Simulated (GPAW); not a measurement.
# Work function of 1T-SrClI monolayer at several levels, part 2 of 2

Wanted: work functions and dipole of 1T-SrClI monolayer, with the cost of each level. Where a layer proves gapped, the work function hangs on where the smearing puts the Fermi level, and the band edges take its place.

GPAW 26.7.0; GPAW, PAW setups; layer in a repeated cell with vacuum, relaxation of atoms and in-plane cell (the session's first sound run).

So far, upper work function (eV): step 3 (plane waves, PBE) 4.01; step 5 (self-consistent run: xc = "vdW-DF2", GPAW, PAW setups, GPAW) 4.44; step 6 (OptPBE vdW: xc = "optPBE-vdW", GPAW, PAW setups, GPAW) 4.05; step 7 (self-consistent run: xc = "RPBE") 3.89; step 8 (self-consistent run: xc = "revPBE") 3.90.

## 9. Real-space grid: mode = "fd"

A real-space grid is a second complete basis, so it checks the plane-wave result.

run.py

```python
import json
import numpy as np
from ase import Atoms
from gpaw import GPAW

slab = Atoms(
    ['I', 'Sr', 'Cl'],
    positions=[
        [2.30464, 1.33058, 8.00000],
        [0.00000, -0.00000, 9.93245],
        [0.00000, 2.66116, 11.22558]],
    cell=[[4.60926, 0.0, 0.0], [-2.30464, 3.99174, 0.0], [0.0, 0.0, 19.2256]],
    pbc=[True, True, False])

slab.calc = GPAW(mode='fd', h=0.18, xc='PBE', kpts={'size': (9, 9, 1), 'gamma': True},
                 occupations={'name': 'fermi-dirac', 'width': 0.05}, nbands='160%',
                 convergence={'density': 1e-05}, maxiter=200,
                 poissonsolver={'dipolelayer': 'xy'},
                 symmetry={'tolerance': 1e-3}, txt='slab.txt')
result = {}
energy = slab.get_potential_energy()
fermi = slab.calc.get_fermi_level()
v = slab.calc.get_electrostatic_potential().mean((0, 1)) - fermi
n = slab.calc.get_pseudo_density().mean((0, 1))
L = slab.cell[2, 2]
z = np.arange(len(v)) * L / len(v)
low, high = slab.positions[:, 2].min(), slab.positions[:, 2].max()
below, above = np.interp([low - 5.8, high + 5.8], z, v)
slopes = [np.interp(x, z, np.gradient(v, z)) for x in (low - 5.8, high + 5.8)]
eps = np.array([[slab.calc.get_eigenvalues(k, s) for k in range(len(slab.calc.get_ibz_k_points()))]
                for s in range(slab.calc.get_number_of_spins())]) - fermi
top, bottom = eps[eps < 0].max(), eps[eps > 0].min()
dipole = slab.get_dipole_moment()[2]
print(f'energy {energy:.4f} eV, Fermi level {fermi:.4f} eV, dipole {dipole:.5f} e A')
print(f'potential 5.8 A off the faces, from the Fermi level: lower {below:.4f} eV, upper {above:.4f} eV')
print(f'slope of the potential there: lower {slopes[0]:.5f}, upper {slopes[1]:.5f} eV/A')
print(f'nearest levels on the mesh: {top:.4f} and {bottom:.4f} eV')
print('magnetic moment', round(slab.get_magnetic_moment(), 3))
result.update(energy=energy, fermi=fermi, dipole=dipole, below=below, above=above, slopes=slopes, edges=[top, bottom],
              z=z.tolist(), v=v.tolist(), n=n.tolist(), positions=slab.positions.tolist(),
              forces=slab.get_forces(apply_constraint=False).tolist(), moments=slab.get_magnetic_moments().tolist())
json.dump(result, open('result.json', 'w'))
```

Launch:

```sh
$ OMP_NUM_THREADS=1 OPENBLAS_NUM_THREADS=1 python run.py
```

Wall time 88 s (1 thread of Intel Xeon Platinum 8488C (Sapphire Rapids), shared host); peak memory 0.61 GiB.

Numbers from this step:

- dipole along the normal: 0.07644 e·Å
- levels nearest the Fermi level on the mesh: -2.183, 2.153 eV from the Fermi level
- upper work function: 4.056 eV
- lower work function: 4.808 eV
- upper ionisation energy: 6.239 eV

The electrostatic potential energy of an electron (without an applied field's), less the Fermi level, planar mean by z:

```csv
z (Å),"electrostatic potential energy of an electron (without an applied field's), less the Fermi level, planar mean (eV)"
0,4.43
1,4.81
2,4.81
3,4.81
4,4.81
5,4.80
6,4.69
7,2.57
8,-11.3
9,-1.57
10,-10.1
11,-7.68
12,1.92
13,3.97
14,4.05
15,4.06
16,4.06
17,4.06
18,4.06
19,4.06
```

The highest filled level lies 2.18 eV under the Fermi level, so the ionisation energy from the upper face is 4.056 + 2.18 = 6.239 eV, against 6.239 eV in the base run.

## 10. Atomic orbitals: mode = "lcao"

Atom-centred orbitals end a few angstrom from the surface, which tests how much the density's tail matters.

run.py: that of step 9 with these lines changed.

```diff
@@ -14,4 +14,4 @@
 
-slab.calc = GPAW(mode='fd', h=0.18, xc='PBE', kpts={'size': (9, 9, 1), 'gamma': True},
-                 occupations={'name': 'fermi-dirac', 'width': 0.05}, nbands='160%',
+slab.calc = GPAW(mode='lcao', basis='dzp', h=0.18, xc='PBE', kpts={'size': (9, 9, 1), 'gamma': True},
+                 occupations={'name': 'fermi-dirac', 'width': 0.05}, nbands='120%',
                  convergence={'density': 1e-05}, maxiter=200,
```

Elapsed: 72 s, on 1 thread; peak memory 0.37 GiB.

This step gave:

* dipole along the normal: 0.07285 e·Å
* levels nearest the Fermi level on the mesh: -2.294, 2.171 eV from the Fermi level
* upper work function: 4.018 eV
* lower work function: 4.734 eV
* upper ionisation energy: 6.311 eV

The highest filled level lies 2.29 eV under the Fermi level, so the ionisation energy from the upper face is 4.018 + 2.29 = 6.311 eV, against 6.239 eV in the base run.

## 11. Cost and result by level

Times are for 1 thread of Intel Xeon Platinum 8488C (Sapphire Rapids), shared host. The runs compared:

```csv
no.,run,upper ionisation energy (eV),time,memory (GiB)
1,pw,6.239,22 s,0.24
2,LDA,6.450,20 s,0.23
3,vdW DF2,6.471,36 s,0.51
4,optPBE vdW,6.395,36 s,0.51
5,RPBE,6.162,22 s,0.25
6,revPBE,6.153,21 s,0.25
7,fd,6.239,88 s,0.61
8,lcao,6.311,72 s,0.37
```

## 12. Side by side

Results and costs are gathered.

This step: comparison of work functions, dipole and cost (GPAW 26.7.0).

Ladder, by row:

```csv
step,code,"work function, upper (eV)","work function, lower (eV)",dipole (e Å),wall time (s),peak memory (GiB),threads
pw,GPAW,4.012,4.763,0.07651,22.17,0.24,1
LDA,GPAW,4.282,5.009,0.07413,19.74,0.23,1
vdW-DF2,GPAW,4.445,5.228,0.07979,36.22,0.51,1
optPBE-vdW,GPAW,4.051,4.828,0.07913,35.64,0.51,1
RPBE,GPAW,3.891,4.666,0.07897,22.45,0.25,1
revPBE,GPAW,3.903,4.678,0.07897,20.76,0.25,1
fd,GPAW,4.056,4.808,0.07644,88.3,0.61,1
lcao,GPAW,4.018,4.734,0.07285,72.05,0.37,1
```

## 13. Outcome

- work function, upper and lower face (Fermi level placed in the gap by the smearing): 4.012 and 4.763 eV
- ionisation energy from the upper face (highest filled level on the mesh): 6.24 eV
- electron affinity from the upper face (lowest empty Kohn-Sham level on the mesh): 1.90 eV
- dipole along the normal: 0.0765 e Å

With plane waves and PBE the ionisation energy from the upper face is 6.24 eV and the Kohn-Sham electron affinity 1.90 eV. The two faces differ by 0.75 eV, the step that the slab's dipole makes (e p/(ε0 A) gives 0.75 eV), so the dipole layer is needed. The levels nearest the Fermi level on the mesh lie 4.34 eV apart, so the slab is gapped there: the smearing puts the Fermi level inside the gap, and from either face the ionisation energy is the work function plus 2.2 eV. Both are Kohn-Sham levels on the mesh, and semilocal gaps are too small, so the affinity tends to come out too large and the ionisation energy too small. Work functions of a gapped slab move with the place of the Fermi level in the gap; over the runs without a planted fault the highest filled level on the mesh lies 6.15 (revPBE) to 6.47 eV (vdW-DF2) under the upper vacuum level. The starting lattice was a guess from atomic radii; the relaxation moved it by 8 %. With elements this heavy, spin-orbit coupling can move band edges by tenths of an eV. The relaxation of atoms and cell ran in a fully periodic cell without the dipole layer, so the atoms of this polar layer felt a small spurious field. The layer's cell and atoms come from the relaxation; spin-orbit coupling and temperature are left out.

[Logs are printed without paths, hosts, clocks, repeated set-up lines and the standing remarks that a program may print on its own settings, such as how far it seeks lower states.]

[Hosts, paths, dates, database ids (printed as entryN), source tags and the programs' standing remarks are cut or masked in the printed files.]
